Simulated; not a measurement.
# Dielectric response of SrTe (001) films, part 2 of 2

Aim: the electronic and static ε of rocksalt SrTe (001) from films of several thicknesses in a field.

Plane-wave DFT, PBEsol, built-in PAW.

So far. Step 14 (Field on, atoms free, 10 atoms, units 5, field -0.05 …): The dipole is -0.0974 e·Å, and the gap on the mesh 1.712 eV. Step 15 (Response with the atoms relaxed, 10 atoms, units 5): The induced dipole is that of a conductor 15.89 Å thick.

## 16. Relaxing the slab, 16 atoms, units 8

This step: plane-wave DFT, PBEsol, built-in PAW.

System of this step: SrTe (001), 8 units. The cell holds 16 atoms: 8 Sr and 8 Te. Cell: a = 4.709 Å, b = 4.709 Å, c = 41.310 Å, α = 90.0°, β = 90.0°, γ = 90.0°. It derives from SrTe (rocksalt SrTe). Vacuum lies along c.

Input file input.yaml:

```yaml
crystal:
  lattice:
    - [4.70933116, 0.0, 0.0]
    - [0.0, 4.70933116, 0.0]
    - [0.0, 0.0, 41.31]
  atoms:
    - { symbol: Sr, position: [0.5, 0.5, 0.2178649237] }
    - { symbol: Te, position: [0.0, 0.0, 0.2178649237] }
    - { symbol: Sr, position: [0.0, 0.0, 0.2984749455] }
    - { symbol: Te, position: [0.5, 0.5, 0.2984749455] }
    - { symbol: Sr, position: [0.5, 0.5, 0.3790849673] }
    - { symbol: Te, position: [0.0, 0.0, 0.3790849673] }
    - { symbol: Sr, position: [0.0, 0.0, 0.4596949891] }
    - { symbol: Te, position: [0.5, 0.5, 0.4596949891] }
    - { symbol: Sr, position: [0.5, 0.5, 0.5403050109] }
    - { symbol: Te, position: [0.0, 0.0, 0.5403050109] }
    - { symbol: Sr, position: [0.0, 0.0, 0.6209150327] }
    - { symbol: Te, position: [0.5, 0.5, 0.6209150327] }
    - { symbol: Sr, position: [0.5, 0.5, 0.7015250545] }
    - { symbol: Te, position: [0.0, 0.0, 0.7015250545] }
    - { symbol: Sr, position: [0.0, 0.0, 0.7821350763] }
    - { symbol: Te, position: [0.5, 0.5, 0.7821350763] }
kpoints:
  mp_grid: { grid: [6, 6, 1] }
hamiltonian:
  xc: pbesol
scf:
  occupations: { method: fixed }
  convergence: { dr2_threshold: 1.0e-09 }
efield:
  axis: 3
  dipole_correction: true
  ramp_position: 0.97
  ramp_width: 0.06
relax:
  f_tol: 0.003
  max_steps: 100
output:
  eigenvalues: true
  dos: { projected: true, e_range: [-7, 7] }
  write_potential: true
  write_density: true
  volumetric_format: npy
checkpoint:
  write: rel8.run
  compress: false
  write_wavefunctions: false
```

Started as:

```bash
> dft run input.yaml --threads 4 --pin off --max-ram 8192MiB --backend cpu --events-out ev --progress --plain --runs-dir out
```

It took 4 min on 4 threads of Arm Neoverse V1, shared host; peak memory 2.6 GiB; 16 min of CPU time.

Step by step:

| step | energy less that of the first step (eV) | largest force component (eV/Å) |
| --- | --- | --- |
| 1 | 0.0000 | 0.3743 |
| 2 | -0.0507 | 0.1271 |
| 3 | -0.0622 | 0.0129 |
| 4 | -0.0626 | 0.0031 |
| 5 | -0.0626 | 0.0002 |

The run keeps the 8 symmetry operations that it works with, so distortions that break them were not tested.

The atoms that moved most (Å):

```csv
atom,dx,dy,dz,length
Sr15,0.000,0.000,-0.213,0.213
Sr1,0.000,0.000,0.213,0.213
Te14,0.000,0.000,-0.106,0.106
Te4,0.000,0.000,0.106,0.106
Te16,0.000,0.000,-0.062,0.062
Te2,0.000,0.000,0.062,0.062
Sr5,0.000,0.000,0.061,0.061
Sr11,0.000,0.000,-0.061,0.061
```

Final coordinates:

```cif
data_structure
_symmetry_space_group_name_H-M 'P 1'
_symmetry_Int_Tables_number 1
_cell_length_a 4.7093
_cell_length_b 4.7093
_cell_length_c 41.3100
_cell_angle_alpha 90.000
_cell_angle_beta 90.000
_cell_angle_gamma 90.000
_cell_volume 916.16
loop_
_atom_site_label
_atom_site_type_symbol
_atom_site_fract_x
_atom_site_fract_y
_atom_site_fract_z
_atom_site_occupancy
Sr1 Sr 0.50000 0.50000 0.22303 1
Te2 Te 0.00000 0.00000 0.21938 1
Sr3 Sr 0.00000 0.00000 0.29977 1
Te4 Te 0.50000 0.50000 0.30105 1
Sr5 Sr 0.50000 0.50000 0.38056 1
Te6 Te 0.00000 0.00000 0.38005 1
Sr7 Sr 0.00000 0.00000 0.45996 1
Te8 Te 0.50000 0.50000 0.46023 1
Sr9 Sr 0.50000 0.50000 0.54004 1
Te10 Te 0.00000 0.00000 0.53977 1
Sr11 Sr 0.00000 0.00000 0.61944 1
Te12 Te 0.50000 0.50000 0.61995 1
Sr13 Sr 0.50000 0.50000 0.70023 1
Te14 Te 0.00000 0.00000 0.69895 1
Sr15 Sr 0.00000 0.00000 0.77697 1
Te16 Te 0.50000 0.50000 0.78062 1
```

Running mean over 3.33 Å of the planar mean; the ramp of the sawtooth is left out. The electron's electrostatic potential energy less the highest filled level by z:

```csv
z (Å),electron's electrostatic potential energy less the highest filled level (eV)
4,4.52
5,4.51
6,4.37
7,2.97
8,-0.732
9,-2.05
10,-2.18
11,-2.56
12,-2.15
13,-2.12
14,-2.09
15,-2.11
16,-2.10
17,-2.24
18,-2.19
19,-2.10
20,-2.16
21,-2.18
22,-2.10
23,-2.14
24,-2.27
25,-2.12
26,-2.09
27,-2.10
28,-2.14
29,-2.12
30,-2.36
31,-2.35
32,-2.10
33,-1.51
34,1.98
35,4.19
36,4.49
37,4.52
```

The relaxation took 5 steps and lowered the energy by 0.063 eV; the largest force on the free atoms ends at 1.5e-4 eV/Å.

The gap is 1.66 eV, with the valence edge 4.52 eV and the conduction edge 2.86 eV under the upper vacuum level.

## 17. Atoms held, 16 atoms, units 8, field 0.1 V/Å

Input file input.yaml:

```yaml
crystal:
  lattice:
    - [4.70933116, 0.0, 0.0]
    - [0.0, 4.70933116, 0.0]
    - [0.0, 0.0, 41.31]
  atoms:
    - { symbol: Sr, position: [0.5, 0.5, 0.2230321867] }
    - { symbol: Te, position: [0.0, 0.0, 0.2193763922] }
    - { symbol: Sr, position: [0.0, 0.0, 0.2997741289] }
    - { symbol: Te, position: [0.5, 0.5, 0.3010454935] }
    - { symbol: Sr, position: [0.5, 0.5, 0.380562418] }
    - { symbol: Te, position: [0.0, 0.0, 0.3800482342] }
    - { symbol: Sr, position: [0.0, 0.0, 0.4599598257] }
    - { symbol: Te, position: [0.5, 0.5, 0.460225077] }
    - { symbol: Sr, position: [0.5, 0.5, 0.5400401769] }
    - { symbol: Te, position: [0.0, 0.0, 0.5397749227] }
    - { symbol: Sr, position: [0.0, 0.0, 0.6194375845] }
    - { symbol: Te, position: [0.5, 0.5, 0.6199517652] }
    - { symbol: Sr, position: [0.5, 0.5, 0.7002258721] }
    - { symbol: Te, position: [0.0, 0.0, 0.6989545032] }
    - { symbol: Sr, position: [0.0, 0.0, 0.7769678132] }
    - { symbol: Te, position: [0.5, 0.5, 0.780623606] }
kpoints:
  mp_grid: { grid: [6, 6, 1] }
hamiltonian:
  xc: pbesol
scf:
  occupations: { method: fixed }
  convergence: { dr2_threshold: 1.0e-10 }
efield:
  axis: 3
  dipole_correction: true
  ramp_position: 0.97
  ramp_width: 0.06
  amplitude: 0.1
output:
  write_potential: true
  write_density: true
  volumetric_format: npy
```

It took 69 s on 4 threads; peak memory 2.7 GiB.

The dipole is 0.277 e·Å, and the gap on the mesh 1.496 eV.

## 18. Atoms held, 16 atoms, units 8, field -0.1 V/Å

Edit input.yaml of step 17 so:

```diff
@@ -34,3 +34,3 @@
   ramp_width: 0.06
-  amplitude: 0.1
+  amplitude: -0.1
 output:
```

The job ended after 69 s (4 threads; peak memory 2.7 GiB).

The dipole is -0.277 e·Å, and the gap on the mesh 1.496 eV.

## 19. Response with the atoms held, 16 atoms, units 8

This step: plane-wave DFT, PBEsol, built-in PAW; response to a field along the normal, atoms held.

Local field over the applied field, running mean. From the potentials at -0.1 and 0.1 V/Å; running mean over 3.33 Å, taken twice. The local field over applied field by z:

z (Å), local field over applied field and a bar from the least value:
```
        6      0.824 ##########################
        8      0.411 ##########
       10      0.166 
       12      0.158 
       14      0.163 
       16      0.161 
       18      0.162 
       20      0.162 
       22      0.162 
       24      0.162 
       26      0.162 
       28      0.163 
       30      0.154 
       32      0.212 ##
       34      0.561 ################
       36      0.914 ##############################
```

The induced dipole is that of a conductor 22.64 Å thick.

## 20. Field on, atoms free, 16 atoms, units 8, field 0.05 V/Å

This step: plane-wave DFT, PBEsol, built-in PAW.

Edit input.yaml of step 18 so:

```diff
@@ -34,3 +34,6 @@
   ramp_width: 0.06
-  amplitude: -0.1
+  amplitude: 0.05
+relax:
+  f_tol: 0.0006
+  max_steps: 70
 output:
```

It took 2 min on 4 threads; peak memory 2.5 GiB.

The relaxation took 3 steps and lowered the energy by 3.4e-4 eV; the largest force on the free atoms ends at 4.5e-4 eV/Å.

The dipole is 0.152 e·Å, and the gap on the mesh 1.645 eV.

## 21. Relaxing in the field, 16 atoms, units 8, field -0.05 V/Å

Edit input.yaml of step 20 so:

```diff
@@ -34,3 +34,3 @@
   ramp_width: 0.06
-  amplitude: 0.05
+  amplitude: -0.05
 relax:
```

It took 2 min on 4 threads; peak memory 2.5 GiB; 8.1 min of CPU time.

The relaxation took 3 steps and lowered the energy by 3.4e-4 eV; the largest force on the free atoms ends at 4.5e-4 eV/Å.

The dipole is -0.152 e·Å, and the gap on the mesh 1.645 eV.

## 22. Response with the atoms relaxed, 16 atoms, units 8

This step: plane-wave DFT, PBEsol, built-in PAW; response to a field along the normal, atoms relaxed.

Local field over the applied field, running mean. From the potentials at -0.05 and 0.05 V/Å; running mean over 3.33 Å, taken twice. Local field over applied field against z:

z (Å), local field over applied field and a bar:
```
        5      0.924 ##############################
        6      0.845 ###########################
        7      0.578 ##################
        8      0.334 ##########
        9      0.064 #
       10      0.053 #
       11      0.061 #
       12      0.101 ###
       13      0.120 ###
       14      0.105 ###
       15      0.094 ##
       16      0.063 #
       17      0.081 ##
       18      0.085 ##
       19      0.096 ##
       20      0.093 ##
       21      0.093 ##
       22      0.096 ##
       23      0.086 ##
       24      0.082 ##
       25      0.077 ##
       26      0.079 ##
       27      0.100 ###
       28      0.110 ###
       29      0.143 ####
       30      0.067 ##
       31      0.048 #
       32      0.021 
       33      0.278 #########
       34      0.497 ################
       35      0.756 ########################
       36      0.910 ##############################
```

The induced dipole is that of a conductor 24.88 Å thick.

## 23. Electronic ε from the series

This step: plane-wave DFT, PBEsol, built-in PAW; permittivity from the thickness series, atoms held.

Each added layer adds t(1 − 1/ε) to the dipole term, so the slope against thickness gives ε without a choice of where the film ends.

This step gave:

| Property | Result |
| --- | --- |
| slope | 0.8366 |
| intercept of the fit | 3.239 Å |
| ε of the interior | 6.121 |

Table of equivalent conductor thickness by distance between the outer atoms:

```
distance between the outer atoms (Å)  equivalent conductor thickness (Å)
                                6.68                                8.83
                               13.29                                14.4
                               23.18                                22.6
```

By hand, from the thinnest and the thickest film: slope = (22.640 − 8.833) / (23.185 − 6.681) = 0.837, so ε = 1/(1 − 0.837) = 6.12.

## 24. Static ε from the series

This step: plane-wave DFT, PBEsol, built-in PAW; permittivity from the thickness series, atoms relaxed.

The same fit for the relaxed films. The nearer its slope lies to 1, the more ε hangs on small errors.

Numbers from this step:

```yaml
slope: 0.9039
intercept_of_the_fit: 3.914 Å
eps_of_the_interior: 10.40
```

Equivalent conductor thickness against distance between the outer atoms:

| distance between the outer atoms (Å) | equivalent conductor thickness (Å) |
| --- | --- |
| 6.68 | 9.97 |
| 13.29 | 15.9 |
| 23.19 | 24.9 |

By hand, from the thinnest and the thickest film: slope = (24.884 − 9.970) / (23.186 − 6.678) = 0.903, so ε = 1/(1 − 0.903) = 10.4. One nm of such a film has the capacitance of 3.9/10.4 = 0.38 nm of SiO₂ (its equivalent oxide thickness).

## 25. Varying the input

This step: plane-wave DFT, PBEsol, built-in PAW, but for the change named below.

System of this step: SrTe (001), 3 units. The cell holds 6 atoms: 3 Sr and 3 Te. Cell: a = 4.709 Å, b = 4.709 Å, c = 24.660 Å, α = 90.0°, β = 90.0°, γ = 90.0°. It derives from SrTe (rocksalt SrTe). Vacuum lies along c.

A run with a changed input: it repeats the earlier run at 0.1 V/Å, 3 units with hamiltonian.xc from pbesol to r2scan, hamiltonian.dispersion to d3bj and kpoints.mp_grid.grid from [6, 6, 1] to [4, 4, 1].

Input file input.yaml:

```yaml
crystal:
  lattice:
    - [4.70933116, 0.0, 0.0]
    - [0.0, 4.70933116, 0.0]
    - [0.0, 0.0, 24.66]
  atoms:
    - { symbol: Sr, position: [0.5, 0.5, 0.3696541294] }
    - { symbol: Te, position: [0.0, 0.0, 0.3645474657] }
    - { symbol: Sr, position: [0.0, 0.0, 0.500000016] }
    - { symbol: Te, position: [0.5, 0.5, 0.4999999761] }
    - { symbol: Sr, position: [0.5, 0.5, 0.6303459096] }
    - { symbol: Te, position: [0.0, 0.0, 0.6354525032] }
kpoints:
  mp_grid: { grid: [4, 4, 1] }
hamiltonian:
  xc: r2scan
  dispersion: d3bj
scf:
  occupations: { method: fixed }
  convergence: { dr2_threshold: 1.0e-10 }
efield:
  axis: 3
  dipole_correction: true
  ramp_position: 0.97
  ramp_width: 0.06
  amplitude: 0.1
output:
  write_potential: true
  write_density: true
  volumetric_format: npy
```

The job ended after 14 s (4 threads; peak memory 1.6 GiB; 55 s of CPU time).

```
                     quantity  this run  earlier run  difference
dipole along the normal (e·Å)    0.1060       0.1083     -0.0022
       gap on the k-mesh (eV)     2.268        1.798        0.47
```

What moves beyond 0.01 in its unit (for the dipole 0.5 % and 5e-5 e·Å): gap on the k-mesh (+0.47 eV) and dipole along the normal (-0.00222 e·Å).

The change shows in the results, which are not taken further.

## 26. Summary of results

```
electronic ε from the thickness series : 6.12
static ε from the thickness series     : 10.4
local electronic ε, middle of 8 units  : 6.18
```

The films give an electronic ε of 6.12 and a static ε of 10.4. The slope of the series and the field inside the thickest film give 6.12 and 6.18, in agreement. Ions raise ε from 6.12 to 10.4. The in-plane lattice constants are held at typed bulk values. Semilocal functionals tend to overestimate the electronic ε a little.

[Logs are printed without paths, hosts, clocks, repeated set-up lines and the standing remarks that a program may print on its own settings, such as how far it seeks lower states.]

[Hosts, paths, dates, database ids (printed as entryN), source tags and the programs' standing remarks are cut or masked in the printed files.]

[Maps of the electrostatic potential energy from the program leave out the sawtooth potential of an applied field or a dipole correction, so their vacuum need not be flat; planar profiles and work functions include it.]
